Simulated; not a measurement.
## Sc2NF2 monolayer: vibrational entropy S against temperature, fitted and tested on a withheld row

System: Sc2NF2 monolayer, 1 N, 2 Sc and 2 F in the cell. Cell as run: a = 3.120, b = 3.120, c = 33.200 Å, angles 90.0, 90.0, 120.0°, 5 atoms. From the study “Sc2NF2 monolayer: phonons and vibrational spectra”.

Method: DFT LDA, scalar-relativistic, plane waves, PAW. Settings shared by all rows: cutoff 420 eV, 20×20×1 k-mesh, 4×4×1 q-mesh, Methfessel-Paxton occupations, smearing width 0.15 eV. Values taken over the cell's volume include its vacuum. The program's warnings: symmetry narrowed by fft grid. The phonon runs are without spin polarisation, although the cell has an odd electron count. In a sheet or slab the interpolated bending branch near Γ is rough, since the rotational sum rule isn't imposed. The starting cell was built on a prototype and not taken from a measurement. These are harmonic frequencies at zero temperature: anharmonic shifts, linewidths and thermal expansion are left out.

Harmonic thermodynamic functions per atom, from the density of states. Interpolated from a 4×4×1 q mesh.

The table, with one value held back:

```csv
temperature (K),vibrational entropy S (J/mol-atom/K)
0,0.00
100,2.98
200,10.75
300,18.04
400,24.08
500,29.08
600,?
700,36.96
800,40.16
900,43.01
1000,45.57
```

What vibrational entropy S should the row at temperature = 600 K hold? Fit a suitable law to the other rows.

**Law.** At high temperature the harmonic entropy is S = 3R [ln(T/θ₀) + 1] + b/T², with kθ₀ the geometric mean of ħω, so S − 3R ln T is a straight line in 1/T² (3R = 24.943 J/(mol K), T in K). Only rows from 300 K up are used. In symbols, S − 3R ln T = c0 + c1 (10⁴/T²), with vibrational entropy S in J/mol-atom/K.

**Fit.** Least squares on 7 rows: the means are 0.0388556 for 10⁴/T² and -125.993 for S − 3R ln T; the sums about the means are Sxx = 0.00819644 and Sxy = 0.203206. So c1 = Sxy/Sxx = 24.792 and c0 = -125.993 − c1 × 0.0388556 = -126.957.

```csv
temperature (K),10⁴/T²,S − 3R ln T,computed,fit,computed − fit
300,0.11111,-124.2317,18.04,18.069,-0.029
400,0.0625,-125.3675,24.08,24.040,0.040
500,0.04,-125.9335,29.08,29.048,0.032
700,0.020408,-126.4462,36.96,36.955,0.005
800,0.015625,-126.5769,40.16,40.167,-0.007
900,0.012346,-126.6649,43.01,43.024,-0.014
1000,0.01,-126.7329,45.57,45.594,-0.024
```

The intercept is 3R (1 − ln θ₀), so θ₀ = exp(1 − c0/3R) = 441 K, or 307 cm⁻¹.

**Prediction.** At temperature = 600 K, 10⁴/T² = 0.027778, the fit gives S − 3R ln T = -126.2683, so the law predicts 33.293 J/mol-atom/K. The computed value is 33.31 J/mol-atom/K, 0.017 above the prediction (0.1 % of it). The row lies between fitted rows, so this is an interpolation.

Run time: 17 min on 8 threads of Arm Neoverse V1, shared host (DFPT phonons, LDA, Sc2NF2, 5 atoms, k-mesh 20×20×1, cutoff 420 eV, q-mesh 4×4×1).

[Logs are printed without paths, hosts, clocks, repeated set-up lines and the standing remarks that a program may print on its own settings, such as how far it seeks lower states.]

[Hosts, paths, dates, database ids (printed as entryN), source tags and the programs' standing remarks are cut or masked in the printed files.]
